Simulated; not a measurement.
## Hybrid functionals on random alloy of the polar orthorhombic (Pca2_1) HfO2-TiO2 line, x = 0.0625 (96 atoms)

The cell holds 96 atoms: 30 Hf, 64 O and 2 Ti. Cell: a = 10.507 Å, b = 10.068 Å, c = 10.128 Å, α = 90.0°, β = 90.0°, γ = 90.0°. It derives from HfO2 (polar orthorhombic (Pca2_1) HfO2-TiO2) and TiO2, repeated 2×2×2. polar orthorhombic (Pca2_1) HfO2-TiO2: 96 atoms, 2 of 32 Hf sites given to Ti at random, cell and internal coordinates interpolated linearly between the end members (Vegard's rule); not relaxed, displaced by a Gaussian of 0.02 A. Lattice constants are starting values near those of PBE.

- method: Kohn-Sham DFT, PBE, PAW (set soft_2), plane waves (and 4 further levels or steps)
- program: unnamed code
- settings of one run: cutoff 420 eV, 1×1×1 k-mesh, fixed occupations, threads 4, repeats 1×1×1, PAW set soft 2
- cost: 5 runs, 6.6 min in all on 4 threads of AMD EPYC 9B45 (Zen 5), shared host (the runs of this entry)
- notes: One k-point samples the zone, so gaps and level spacings can miss the band edges. The geometry was built by rule, was displaced at random and isn’t relaxed at this level: its force components are 0.51 eV/Å r.m.s. The host structure and its lattice constant were typed by rule, without a check against the phase diagram. The levels lack spin–orbit coupling, which is large for the heavy elements here.
- free energy per atom: -5345.0201 eV/atom
- density: 10.03 g/cm³
- pressure: 4.294 GPa
- r.m.s. force component: 0.5148 eV/Å
- spacing of highest filled and lowest empty level: 2.14 eV
- wall time of the 5 DFT runs: 6.6 min

In order of size, the gap is 2.08 eV (LDA), 2.13 eV (PBEsol), 2.14 eV (PBE), 2.45 eV (r2SCAN) and 3.66 eV (HSE06). Among the changes of functional, dispersion, potentials or spin set against this reference, functional HSE06 moves the forces most, by 68 meV/Å r.m.s. (13 %).

[Hosts, paths, dates, database ids (printed as entryN), source tags and the programs' standing remarks are cut or masked in the printed files.]
